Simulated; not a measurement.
# A CdSe/CdS heterostructure: alignment and tunnelling

Wanted: offsets, T(E) and decay with thickness for CdSe/CdS. The lead is CdSe zinc blende(111) and the layer set into it CdS zinc blende(111), on a common net of side 4.292 Å (-2.1 % and +2.2 % against typed lattice constants near PBE's). Layer spacings come from each crystal relaxed along the normal on that net, and the joins take bond lengths estimated from both crystals. The first steps treat the bulk crystals alone. r2SCAN has lattice constants of its own, so the true strain differs. A measured valence offset exists (0.42 eV, CdSe higher) and is compared at the end.

Main program and level: unnamed code; r2SCAN DFT, plane waves, PAW files, in the first sound run; inputs show where later runs differ.

### Step 1. The starting structure

It takes space group R3m (No. 160, trigonal). The conventional cell has a = 4.292 Å, b = 4.292 Å, c = 10.897 Å, α = 90.00°, β = 90.00°, γ = 120.00°. Nearest to Cd lie 4 Se at 2.64 to 2.72 Å. Se has 4 Cd at 2.64 to 2.72 Å nearest. Farther neighbours and most contacts between anions are not listed.

As a file:

```cif
data_structure
_symmetry_space_group_name_H-M 'R3m:H'
_symmetry_Int_Tables_number 160
_cell_length_a 4.2920
_cell_length_b 4.2920
_cell_length_c 10.8966
_cell_angle_alpha 90.000
_cell_angle_beta 90.000
_cell_angle_gamma 120.000
_cell_volume 173.84
loop_
_atom_site_label
_atom_site_type_symbol
_atom_site_symmetry_multiplicity
_atom_site_Wyckoff_symbol
_atom_site_fract_x
_atom_site_fract_y
_atom_site_fract_z
_atom_site_occupancy
Cd1 Cd 3 a 0.00000 0.00000 0.00000 1
Se1 Se 3 a 0.66667 0.33333 0.08333 1
```

### Step 2. Relaxing along the normal, strain -0.021, crystal CdSe zinc blende(111)

The crystal is held to the common net and relaxed along the normal.

File input.yaml:

```yaml
crystal:
  lattice:
    - [4.292, 0.0, 0.0]
    - [-2.146, 3.716981033, 0.0]
    - [0.0, 0.0, 10.8965685286]
  atoms:
    - { symbol: Cd, position: [0.0, 0.0, 0.0] }
    - { symbol: Se, position: [0.0, 0.0, 0.25] }
    - { symbol: Cd, position: [0.3333333333, 0.6666666667, 0.3333333333] }
    - { symbol: Se, position: [0.3333333333, 0.6666666667, 0.5833333333] }
    - { symbol: Cd, position: [0.6666666667, 0.3333333333, 0.6666666667] }
    - { symbol: Se, position: [0.6666666667, 0.3333333333, 0.9166666667] }
kpoints:
  mp_grid: { grid: [6, 6, 2] }
scf:
  occupations: { method: fixed }
  max_iter: 120
hamiltonian:
  xc: r2scan
output: {}
relax:
  f_tol: 0.01
  max_steps: 40
  cell: { fix: [a, b, angles] }
```

Started as:

```bash
> dft run input.yaml --threads 4 --pin off --max-ram 16384MiB --backend cpu --events-out ev --progress --plain --runs-dir out
```

Numbers of over 12 decimals in the logs are rounded to 6 here.

The program printed:

```text
Engine: dft, aarch64-unknown-linux-gnu
Pseudopotentials: kind: paw
Pseudopotential: Cd, paw, valence charge 20, recommended cutoff 500 eV (meta_gga), Cd.paw
Pseudopotential: Se, paw, valence charge 16, recommended cutoff 500 eV (meta_gga), Se.paw
Functional definition: r2SCAN
  parameter k0 = 0.174
  parameter k1 = 0.065
  parameter a1 = 4.9479
  exchange = r2scan_x(k0 = k0, k1 = k1, a1 = a1)
  correlation = r2scan_c
Crystal: 6 atoms, lattice volume = 173.836 Å³
Basis set: ecut = 500 eV, 4425 PW (Γ), exchange–correlation on 128×128×320 points (64 copies of the dense FFT grid, shifted against one another)
Bands: 65, of which v1, the nominal top of the filled ones, is band 54 counted from 1 (53 counted from 0)
Symmetry: 18 space group operations
Space group: R3m (ITA 160), of the structure as read, at distance tolerance 5.6e-5 Å
k-points: 14 of 72 (time reversal used)
Non-local potential: Cd, projectors of the file, l = 0: 3, l = 1: 2, l = 2: 2, l = 3: 1
Non-local potential: Se, projectors of the file, l = 0: 2, l = 1: 2, l = 2: 3, l = 3: 1
PAW form: soft (Blöchl's): semilocal exchange-correlation on the pseudo side does not see the compensation charge
PAW frozen core: Cd, regenerated for the run's functional (the file was generated under x = pbe(κ = 0.804, μ = 0.219515), c = pbe(β = 0.066725))
PAW frozen core: Se, regenerated for the run's functional (the file was generated under x = pbe(κ = 0.804, μ = 0.219515), c = pbe(β = 0.066725))
PAW one-centre angular grid: Cd, 590 points (default); XC on 160 Gauss nodes
PAW one-centre angular grid: Se, 590 points (default); XC on 160 Gauss nodes
Initial density: superposition of atomic densities (neutral atoms: chi_scale 0, normalization atom), corrected by the library's trained network
Initial wavefunctions: pseudopotential atomic-orbital guess
Functional: x = r2scan, c = r2scan; τ floored in thin density (d = 2e-4 eV/Å³)
SCF iter   1: F=—  HF=-41243.437850 eV  |F-HF|=—  |Δ(HF+E_count)|=         —  Δρ=5.19e-3  dr2=2.94e-2  dr2_τ=4.48e-2  ethr=1.77e-3  ⟨swp⟩=5.0  Hψ=2611  notcnv=0  defer=118
preconditioner: auto → Resta (q_TF=auto, 2.520 Å⁻¹)  ε∞=3.7  [insulator: Δε(μ)=0.999 eV  Ē_g=12.487 eV  n_scr=50 (ndim 8)  ℏωp=20.7 eV  f_vac=0.213  ε∞_Penn≈3.7]
SCF iter   2: F=—  HF=-41243.459394 eV  |F-HF|=—  |Δ(HF+E_count)|=   2.15e-2  Δρ=2.90e-3  dr2=7.93e-3  dr2_τ=1.46e-3  ethr=2.72e-5  ⟨swp⟩=2.5  Hψ=1659  notcnv=0  defer=120
SCF iter   3: F=—  HF=-41243.462462 eV  |F-HF|=—  |Δ(HF+E_count)|=   3.07e-3  Δρ=8.95e-4  dr2=1.17e-3  dr2_τ=8.76e-5  ethr=7.34e-6  ⟨swp⟩=2.2  Hψ=983  notcnv=0  defer=106
automatic band count: iteration 3 solves 64 bands in place of 65: the levels show a gap, and the empty bands left out lie too high to hold charge; the band table lists the bands solved (type scf.n_extra_bands for more)
SCF iter   4: F=—  HF=-41243.462891 eV  |F-HF|=—  |Δ(HF+E_count)|=   4.29e-4  Δρ=1.88e-4  dr2=6.67e-5  dr2_τ=3.98e-6  ethr=1.08e-6  ⟨swp⟩=2.2  Hψ=1465  notcnv=0  defer=106
SCF iter   5: F=—  HF=-41243.463005 eV  |F-HF|=—  |Δ(HF+E_count)|=   1.14e-4  Δρ=6.60e-5  dr2=1.22e-5  dr2_τ=2.37e-7  ethr=6.17e-8  ⟨swp⟩=2.8  Hψ=1520  notcnv=0  defer=71
SCF iter   6: F=—  HF=-41243.463008 eV  |F-HF|=—  |Δ(HF+E_count)|=   3.20e-6  Δρ=2.03e-5  dr2=7.12e-7  dr2_τ=2.10e-8  ethr=1.13e-8  ⟨swp⟩=2.0  Hψ=1193  notcnv=0  defer=73
SCF iter   7: F=-41243.463009 eV  HF=-41243.463009 eV  |F-HF|=2.29e-8  |Δ(HF+E_count)|=   3.36e-7  Δρ=5.43e-6  dr2=4.42e-8  dr2_τ=1.74e-9  ethr=9.26e-11  ⟨swp⟩=4.0  Hψ=3157  notcnv=0
SCF 1 converged in 7 iterations: F = -41243.463009 eV  dr2 = 4.42e-8
  greatest PAW one-centre occupation: 1.001 electrons in one spin orbital (limit 2), on the Cd atom at site 4 (counted from 0), in its partial waves of l = 1
relax step   1: F+E_penalty+E_count = -41243.46300874 eV  Δ(F+E_penalty+E_count) = +0.000e0 eV  max|allowed force component| = 2.073e-1 eV/Å  Δτ_max = 0.0000 Å  P = -0.117 GPa  Ω = 173.836 Å³  fix = [a, b, alpha, beta, gamma]  reactions: a +0.857, b +0.857 GPa  (7 SCF iters, dr2 threshold 1.00e-7 eV, accepted)
Crystal: 6 atoms, lattice volume = 169.629 Å³
Basis set: ecut = 500 eV, 4317 PW (Γ), exchange–correlation on 128×128×320 points (64 copies of the dense FFT grid, shifted against one another)
Initial density: handed on by an earlier stage of this run
Initial wavefunctions: those handed on with the density
iter 1 solved again at ethr=1.19e-5 eV; its pass at ethr=3.10e-3 eV (dr2=1.28e-2 eV) is discarded
SCF iter   1: F=—  HF=-41243.333752 eV  |F-HF|=—  |Δ(HF+E_count)|=         —  Δρ=2.76e-3  dr2=1.33e-2  dr2_τ=1.92e-1  ethr=1.19e-5  ⟨swp⟩=1.9  Hψ=3324  notcnv=0  defer=105
automatic band count: iteration 1 solves 64 bands in place of 65: the levels show a gap, and the empty bands left out lie too high to hold charge; the band table lists the bands solved (type scf.n_extra_bands for more)
preconditioner: auto → Resta (q_TF=auto, 2.531 Å⁻¹)  ε∞=3.9  [insulator: Δε(μ)=1.004 eV  Ē_g=12.325 eV  n_scr=50 (ndim 8)  ℏωp=21.0 eV  f_vac=0.202  ε∞_Penn≈3.9]
SCF iter   2: F=—  HF=-41243.488423 eV  |F-HF|=—  |Δ(HF+E_count)|=   1.55e-1  Δρ=1.13e-3  dr2=1.59e-3  dr2_τ=1.70e-4  ethr=1.19e-5  ⟨swp⟩=3.1  Hψ=1720  notcnv=0  defer=106
SCF iter   3: F=—  HF=-41243.488354 eV  |F-HF|=—  |Δ(HF+E_count)|=   6.86e-5  Δρ=4.48e-4  dr2=2.28e-4  dr2_τ=2.46e-5  ethr=1.48e-6  ⟨swp⟩=3.0  Hψ=1620  notcnv=0  defer=106
SCF iter   4: F=—  HF=-41243.488517 eV  |F-HF|=—  |Δ(HF+E_count)|=   1.62e-4  Δρ=1.43e-4  dr2=3.86e-5  dr2_τ=9.77e-7  ethr=2.11e-7  ⟨swp⟩=2.0  Hψ=1450  notcnv=0  defer=104
SCF iter   5: F=—  HF=-41243.488529 eV  |F-HF|=—  |Δ(HF+E_count)|=   1.18e-5  Δρ=4.02e-5  dr2=3.60e-6  dr2_τ=1.65e-7  ethr=3.58e-8  ⟨swp⟩=2.0  Hψ=1208  notcnv=0  defer=104
SCF iter   6: F=-41243.488530 eV  HF=-41243.488530 eV  |F-HF|=2.08e-7  |Δ(HF+E_count)|=   1.33e-6  Δρ=1.65e-5  dr2=4.47e-7  dr2_τ=1.57e-8  ethr=5.56e-10  ⟨swp⟩=4.0  Hψ=3044  notcnv=0
SCF 2 converged in 6 iterations: F = -41243.488530 eV  dr2 = 4.47e-7
relax step   2: F+E_penalty+E_count = -41243.48853020 eV  Δ(F+E_penalty+E_count) = -2.552e-2 eV  max|allowed force component| = 6.511e-2 eV/Å  Δτ_max = 0.0158 Å  P = +1.080 GPa  Ω = 169.629 Å³  energy of the carried Pulay correction = +9.987e-4 eV  fix = [a, b, alpha, beta, gamma]  reactions: a +1.111, b +1.111 GPa  (6 SCF iters, dr2 threshold 6.00e-7 eV, accepted)
Crystal: 6 atoms, lattice volume = 171.222 Å³
Basis set: ecut = 500 eV, 4341 PW (Γ), exchange–correlation on 128×128×320 points (64 copies of the dense FFT grid, shifted against one another)
iter 1 solved again at ethr=9.03e-7 eV; its pass at ethr=3.10e-3 eV (dr2=9.75e-4 eV) is discarded
SCF iter   1: F=—  HF=-41243.478904 eV  |F-HF|=—  |Δ(HF+E_count)|=         —  Δρ=6.76e-4  dr2=9.62e-4  dr2_τ=1.31e-2  ethr=9.03e-7  ⟨swp⟩=1.5  Hψ=3201  notcnv=0  defer=104
automatic band count: iteration 1 solves 64 bands in place of 65: the levels show a gap, and the empty bands left out lie too high to hold charge; the band table lists the bands solved (type scf.n_extra_bands for more)
preconditioner: auto → Resta (q_TF=auto, 2.527 Å⁻¹)  ε∞=3.9  [insulator: Δε(μ)=1.047 eV  Ē_g=12.255 eV  n_scr=50 (ndim 8)  ℏωp=20.9 eV  f_vac=0.208  ε∞_Penn≈3.9]
SCF iter   2: F=—  HF=-41243.492505 eV  |F-HF|=—  |Δ(HF+E_count)|=   1.36e-2  Δρ=2.94e-4  dr2=1.48e-4  dr2_τ=1.48e-5  ethr=8.91e-7  ⟨swp⟩=2.9  Hψ=1694  notcnv=0  defer=106
SCF iter   3: F=—  HF=-41243.492586 eV  |F-HF|=—  |Δ(HF+E_count)|=   8.12e-5  Δρ=1.53e-4  dr2=3.90e-5  dr2_τ=2.07e-6  ethr=1.37e-7  ⟨swp⟩=2.4  Hψ=1472  notcnv=0  defer=103
SCF iter   4: F=—  HF=-41243.492591 eV  |F-HF|=—  |Δ(HF+E_count)|=   4.84e-6  Δρ=3.74e-5  dr2=3.63e-6  dr2_τ=1.27e-7  ethr=3.61e-8  ⟨swp⟩=2.0  Hψ=1210  notcnv=0  defer=106
SCF iter   5: F=-41243.492591 eV  HF=-41243.492591 eV  |F-HF|=9.04e-8  |Δ(HF+E_count)|=   5.25e-7  Δρ=1.47e-5  dr2=4.03e-7  dr2_τ=2.08e-8  ethr=5.56e-10  ⟨swp⟩=4.0  Hψ=2999  notcnv=0
SCF 3 converged in 5 iterations: F = -41243.492591 eV  dr2 = 4.03e-7
relax step   3: F+E_penalty+E_count = -41243.49259148 eV  Δ(F+E_penalty+E_count) = -4.061e-3 eV  max|allowed force component| = 1.403e-2 eV/Å  Δτ_max = 0.0013 Å  P = +0.559 GPa  Ω = 171.222 Å³  energy of the carried Pulay correction = +6.176e-4 eV  fix = [a, b, alpha, beta, gamma]  reactions: a +0.908, b +0.908 GPa  (5 SCF iters, dr2 threshold 6.00e-7 eV, accepted)
[...]
relax step   4: F+E_penalty+E_count = -41243.49273625 eV  Δ(F+E_penalty+E_count) = -1.448e-4 eV  max|allowed force component| = 1.638e-4 eV/Å  Δτ_max = 0.0009 Å  P = +0.608 GPa  Ω = 171.064 Å³  energy of the carried Pulay correction = +6.554e-4 eV  fix = [a, b, alpha, beta, gamma]  reactions: a +0.913, b +0.913 GPa  (5 SCF iters, dr2 threshold 4.83e-8 eV, accepted)
Initial wavefunctions: pseudopotential atomic-orbital guess (no wavefunctions were taken with the density)
iter 1 solved again at ethr=3.78e-8 eV; its pass at ethr=3.10e-3 eV (dr2=4.08e-5 eV) is discarded
SCF iter   1: F=—  HF=-41243.492035 eV  |F-HF|=—  |Δ(HF+E_count)|=         —  Δρ=2.72e-5  dr2=1.63e-7  dr2_τ=2.52e-6  ethr=3.78e-8  ⟨swp⟩=3.0  Hψ=4756  notcnv=0  defer=119
preconditioner: auto → Resta (q_TF=auto, 2.527 Å⁻¹)  ε∞=3.8  [insulator: Δε(μ)=1.029 eV  Ē_g=12.512 eV  n_scr=50 (ndim 8)  ℏωp=20.9 eV  f_vac=0.207  ε∞_Penn≈3.8]
SCF iter   2: F=—  HF=-41243.492125 eV  |F-HF|=—  |Δ(HF+E_count)|=   9.02e-5  Δρ=1.40e-5  dr2=4.44e-8  dr2_τ=5.29e-8  ethr=1.51e-10  ⟨swp⟩=2.0  Hψ=1588  notcnv=0  defer=104
SCF iter   3: F=—  HF=-41243.492125 eV  |F-HF|=—  |Δ(HF+E_count)|=   1.12e-7  Δρ=1.30e-6  dr2=1.26e-9  dr2_τ=5.75e-10  ethr=4.12e-11  ⟨swp⟩=2.0  Hψ=1462  notcnv=0  defer=104
SCF iter   4: F=—  HF=-41243.492125 eV  |F-HF|=—  |Δ(HF+E_count)|=   1.23e-9  Δρ=3.21e-7  dr2=1.90e-10  dr2_τ=1.20e-11  ethr=1.17e-12  ⟨swp⟩=2.0  Hψ=1538  notcnv=0  defer=104
SCF iter   5: F=-41243.492125 eV  HF=-41243.492125 eV  |F-HF|=1.46e-11  |Δ(HF+E_count)|=  1.75e-10  Δρ=8.80e-8  dr2=8.27e-12  dr2_τ=3.88e-12  ethr=1.00e-12  ⟨swp⟩=4.0  Hψ=2856  notcnv=0
SCF 5 converged in 5 iterations: F = -41243.492125 eV  dr2 = 8.27e-12
relax step   5: F+E_penalty+E_count = -41243.49212508 eV  Δ(F+E_penalty+E_count) = +6.112e-4 eV  max|allowed force component| = 1.982e-4 eV/Å  Δτ_max = 0.0000 Å  P = +0.604 GPa  Ω = 171.064 Å³  fix = [a, b, alpha, beta, gamma]  reactions: a +0.911, b +0.911 GPa  stress off target by 9.38e-3 GPa on what of the cell is left free  SCF on the basis re-selected at this cell (its energy is not comparable with the rows above)  (5 SCF iters)
basis re-selected at this cell: Δ(F+E_penalty+E_count) = +6.112e-4 eV, ΔP = -0.003 GPa vs the last step (what re-selecting the basis moved, of the pressure what is left beyond the Pulay correction that the steps carried, after the strain that the cell walked since its last selection, with what the two solves' SCF thresholds leave and, on support functions, any second-order correction that the steps lacked; it is no m [...]
SCF converged after 5 iterations
Free energy (F): -41243.492125 eV
Harris-Foulkes:  -41243.492125 eV  (|F-HF|=1.46e-11)
Internal energy: -41243.492125 eV  (E = F + TS)
E sigma→0 (E₀):  -41243.492125 eV
Fermi energy:    7.016401 eV
--- Per-component energies (eV) ---
  E_band       = -2801.048181
  E_kinetic    = 1873.199545
  E_local      = -19230.314876  (includes V_loc(G=0)·N_el)
  E_nonlocal   = -1682.149395
  E_hartree    = 9144.823180
  E_xc         = -800.094144
  E_vxc        = -1055.233106  (∫ρ·V_xc dr)
  E_paw        = -18094.032124  (= ΣΔE_a)
  E_vpaw       = -1063.774031  (= ΣTr[D̂ρ^β])
  E_aug_tail   = -0.000617  (compensation charges beyond the density's cutoff)
  E_vtau       = 67.577902  (kinetic-family band-sum trace: ∫τ·v_τ [+ j·A + Jᵃ·Aᵃ] dr)
  E_ewald      = -12447.935070
  E_core_change = -6.988623  (= ΣΔE_core)
  E_smearing   = -0.000000  (= −TS)
  E_closure    = 0.000000  (closes the sum)
  Σ components = -41243.492125   (vs F -41243.492125, Δ=0.00e0)
--- Forces (eV/Å), atoms counted from 1 ---
  atom   1  Cd     0.00000000     0.00000000     0.00019864
  atom   2  Se    -0.00000000    -0.00000000    -0.00019770
  atom   3  Cd     0.00000000     0.00000000     0.00019864
  atom   4  Se    -0.00000000    -0.00000000    -0.00019770
  atom   5  Cd     0.00000000     0.00000000     0.00019864
  atom   6  Se    -0.00000000    -0.00000000    -0.00019770
  max |Σ_I F_I| component: 2.83e-6 eV/Å
--- Stress (GPa, compression-positive) ---
        0.910951      -0.000000      -0.000000
        0.000000       0.910951       0.000000
       -0.000000       0.000000      -0.009377
  P = ⅓ Tr σ = 0.6042 GPa (6.042 kbar)
--- Relaxed structure (4 steps of the walk, 4 accepted, 1 SCFs on fresh bases) ---
  F+E_penalty+E_count = -41243.49212508 eV   max|allowed force component| = 1.982e-4 eV/Å   (the final SCF, on the basis selected at the relaxed cell)
  cell:  # Å, volume = 171.0637 Å³
    - [4.292000, 0, 0]
    - [-2.146000, 3.716981, 0]
    - [0, 0, 10.722791]
  atoms:
    - { symbol: Cd, position: [2.657255787783734e-19, 0, 0.00141411] }
    - { symbol: Se, position: [-2.657255787783734e-19, 0, 0.248586] }
    - { symbol: Cd, position: [0.333333, 0.666667, 0.334747] }
    - { symbol: Se, position: [0.333333, 0.666667, 0.581919] }
    - { symbol: Cd, position: [0.666667, 0.333333, 0.668081] }
    - { symbol: Se, position: [0.666667, 0.333333, 0.915253] }
```

The job ended after 29 s (4 threads of Arm Neoverse V1, shared host; peak memory 0.88 GiB).

Step by step:

| step | energy less that of the first step (eV) | largest force component (eV/Å) | pressure (GPa) | volume (Å³) |
| --- | --- | --- | --- | --- |
| 1 | 0.0000 | 0.2073 | -0.12 | 173.84 |
| 2 | -0.0255 | 0.0651 | 1.08 | 169.63 |
| 3 | -0.0296 | 0.0140 | 0.56 | 171.22 |
| 4 | -0.0297 | 0.0002 | 0.61 | 171.06 |
| 5* | -0.0291 | 0.0002 | 0.60 | 171.06 |

Relaxation steps marked * repeat the geometry before them on a plane-wave basis chosen anew for their cell, so energy and pressure can jump there.

The run keeps the 18 symmetry operations that it works with, so distortions that break them were not tested.

```csv
"conventional cell, symmetrised",before,after,change
a (Å),4.292,4.292,-0.0 %
b (Å),4.292,4.292,-0.0 %
c (Å),10.897,10.723,-1.6 %
volume (Å³/atom),28.97,28.51,-1.6 %
```

The atoms that moved most (Å, as changes of fractional coordinates times the final cell):

| atom | dx | dy | dz | length |
| --- | --- | --- | --- | --- |
| Se2 | 0.000 | 0.000 | -0.015 | 0.015 |
| Cd1 | 0.000 | 0.000 | 0.015 | 0.015 |
| Cd3 | 0.000 | 0.000 | 0.015 | 0.015 |
| Se4 | 0.000 | 0.000 | -0.015 | 0.015 |
| Cd5 | 0.000 | 0.000 | 0.015 | 0.015 |
| Se6 | 0.000 | 0.000 | -0.015 | 0.015 |

Final coordinates:

```cif
data_structure
_symmetry_space_group_name_H-M 'P 1'
_symmetry_Int_Tables_number 1
_cell_length_a 4.2920
_cell_length_b 4.2920
_cell_length_c 10.7228
_cell_angle_alpha 90.000
_cell_angle_beta 90.000
_cell_angle_gamma 120.000
_cell_volume 171.06
loop_
_atom_site_label
_atom_site_type_symbol
_atom_site_fract_x
_atom_site_fract_y
_atom_site_fract_z
_atom_site_occupancy
Cd1 Cd 0.00000 0.00000 0.00141 1
Se2 Se 0.00000 0.00000 0.24859 1
Cd3 Cd 0.33333 0.66667 0.33475 1
Se4 Se 0.33333 0.66667 0.58192 1
Cd5 Cd 0.66667 0.33333 0.66808 1
Se6 Se 0.66667 0.33333 0.91525 1
```

Numbers from this step:

```yaml
free_energy: -41243.4921 eV
fermi_energy: 7.016 eV
pressure: 0.6042 GPa
```

The relaxation ends with a largest force component of 2.0e-4 eV/Å.

### Step 3. Band edges, strain -0.021, crystal CdSe zinc blende(111)

The band edges of this cell are searched, off the mesh as well.

File input.yaml:

```yaml
crystal:
  lattice:
    - [4.292, 0.0, 0.0]
    - [-2.146, 3.716981033, 0.0]
    - [0.0, 0.0, 10.7227911029]
  atoms:
    - { symbol: Cd, position: [0.0, 0.0, 0.0014141138] }
    - { symbol: Se, position: [0.0, 0.0, 0.2485858862] }
    - { symbol: Cd, position: [0.3333333333, 0.6666666667, 0.3347474471] }
    - { symbol: Se, position: [0.3333333333, 0.6666666667, 0.5819192196] }
    - { symbol: Cd, position: [0.6666666667, 0.3333333333, 0.6680807804] }
    - { symbol: Se, position: [0.6666666667, 0.3333333333, 0.9152525529] }
kpoints:
  mp_grid: { grid: [8, 8, 4] }
  band_path: { path: [VBM, CBM], npoints: 24 }
scf:
  occupations: { method: fixed }
  max_iter: 120
hamiltonian:
  xc: r2scan
output:
  eigenvalues: true
checkpoint:
  write: CdSe.run
  compress: false
  write_wavefunctions: false
```

The program printed:

```text
[...]
Crystal: 6 atoms, lattice volume = 171.064 Å³
Basis set: ecut = 500 eV, 4317 PW (Γ), exchange–correlation on 128×128×320 points (64 copies of the dense FFT grid, shifted against one another)
Bands: 65, of which v1, the nominal top of the filled ones, is band 54 counted from 1 (53 counted from 0)
Symmetry: 18 space group operations
[...]
k-points: 35 of 256 (time reversal used)
[...]
SCF iter   1: F=—  HF=-41243.472093 eV  |F-HF|=—  |Δ(HF+E_count)|=         —  Δρ=5.20e-3  dr2=2.84e-2  dr2_τ=4.52e-2  ethr=1.77e-3  ⟨swp⟩=4.9  Hψ=6734  notcnv=0  defer=302
[...]
SCF iter   7: F=-41243.498694 eV  HF=-41243.498694 eV  |F-HF|=2.43e-8  |Δ(HF+E_count)|=   3.07e-7  Δρ=5.32e-6  dr2=4.38e-8  dr2_τ=1.57e-9  ethr=9.26e-11  ⟨swp⟩=9.2  Hψ=8498  notcnv=0
SCF 1 converged in 7 iterations: F = -41243.498694 eV  dr2 = 4.38e-8
[...]
NSCF: frozen V_eff on 34 k-points
[...]
SCF converged after 7 iterations
Free energy (F): -41243.498694 eV
[...]
Internal energy: -41243.498694 eV  (E = F + TS)
E sigma→0 (E₀):  -41243.498694 eV
Fermi energy:    7.014726 eV
[...]
--- Band table (eV; the first three rows and the last of 35) ---
  k-point 0: bands = [... 50 lower, 6.4622, 6.9205, 7.0147, 7.0147, 8.0450, 9.9496, 9.9496, 13.3340, ... 7 higher]
  k-point 1: bands = [... 50 lower, 6.6340, 6.6340, 6.9601, 6.9601, 8.5956, 9.7812, 9.9724, 13.2138, ... 7 higher]
  k-point 2: bands = [... 50 lower, 6.8171, 6.8171, 6.8171, 6.8171, 9.3188, 9.3188, 9.9683, 13.0985, ... 7 higher]
  k-point 34: bands = [... 50 lower, 5.0511, 5.2613, 5.2613, 5.7372, 11.2304, 11.8666, 11.8666, 12.5132, ... 7 higher]
```

It took 52 s on 4 threads; peak memory 1 GiB; 3.4 min of CPU time.

Numbers from this step:

```yaml
free_energy: -41243.4987 eV
fermi_energy: 7.015 eV
gap_on_the_k_mesh: 1.030 eV
gap_on_path: 1.030 eV, by band count; negative where bands overlap
edge_places_on_path: 0, 0 1/A along the path
```

Levels at VBM (eV): -7.81, -7.81, -7.80, -7.80, -7.80, -7.80, -7.80, -7.80, -3.55, -3.55, -0.55, -0.55, -0.55, -0.55, -0.09, 0.00, 0.00, 1.03, 2.93, 2.93, 6.32, 6.54, 6.54, 6.87, 6.87, 7.09, 7.09, 7.09.

The searched edges give 1.03 eV, as on the mesh.

(Part 1 of 5 ends here.)

[Logs are printed without paths, hosts, clocks, repeated set-up lines and the standing remarks that a program may print on its own settings, such as how far it seeks lower states.]

[Hosts, paths, dates, database ids (printed as entryN), source tags and the programs' standing remarks are cut or masked in the printed files.]
